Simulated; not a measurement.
# Calculated records

```json
{"subject": "Simulated STM of Pb(110)-(1x3) missing row", "lattice_ang": [[14.85, 0.0, 0.0], [0.0, 3.5002, 0.0], [0.0, 0.0, 24.0004]], "atoms": [["Pb", 0.0, 0.0, 0.3542], ["Pb", 0.3333, 0.0, 0.3542], ["Pb", 0.6667, 0.0, 0.3542], ["Pb", 0.1667, 0.5, 0.4271], ["Pb", 0.5, 0.5, 0.4271], ["Pb", 0.8333, 0.5, 0.4271], ["Pb", 0.9998, 0.0, 0.5008], ["Pb", 0.3336, 0.0, 0.5008], ["Pb", 0.6667, 1.0, 0.4994], ["Pb", 0.1667, 0.5, 0.5789], ["Pb", 0.4978, 0.5, 0.5731], ["Pb", 0.8355, 0.5, 0.5731], ["Pb", 0.996, 1.0, 0.6413], ["Pb", 0.3373, 1.0, 0.6413]], "method": "plane-wave DFT, PBE, built-in PAW; Tersoff-Hamann images (and 1 further level or step)", "program": "unnamed code", "settings_of_one_run": "cutoff 420 eV, 4×18×1 k-mesh, Fermi-Dirac occupations, smearing width 0.05 eV, surface Pb(110)-(1x3) missing row, biases (-0.1, -0.5, -1, 0.1, 0.5, 1) V, heights (3.5) Å, PAW set soft 2", "cost": "4 runs, 6.9 min in all on 4 threads of Intel Xeon Platinum 8488C (Sapphire Rapids), shared host (the runs of this entry)", "notes": "The program’s warnings: xc potential rough in thin density. The in-plane cell was held at the value typed in, not relaxed. Spin-orbit coupling is left out, which matters for the bands of elements this heavy.", "results": {"work_function": "3.68 eV", "filled_states_sample_bias_minus_0p5_v_setpoint_the_mean_density_at_3p5_a": "corrugation 2.3 Å, highest over Pb", "filled_states_sample_bias_minus_1_v_setpoint_the_mean_density_at_3p5_a": "corrugation 2.1 Å, highest over Pb", "empty_states_sample_bias_plus_1_v_setpoint_the_mean_density_at_3p5_a": "corrugation 2.3 Å, highest over Pb"}}
```

[Logs are printed without paths, hosts, clocks, repeated set-up lines and the standing remarks that a program may print on its own settings, such as how far it seeks lower states.]

[Hosts, paths, dates, database ids (printed as entryN), source tags and the programs' standing remarks are cut or masked in the printed files.]
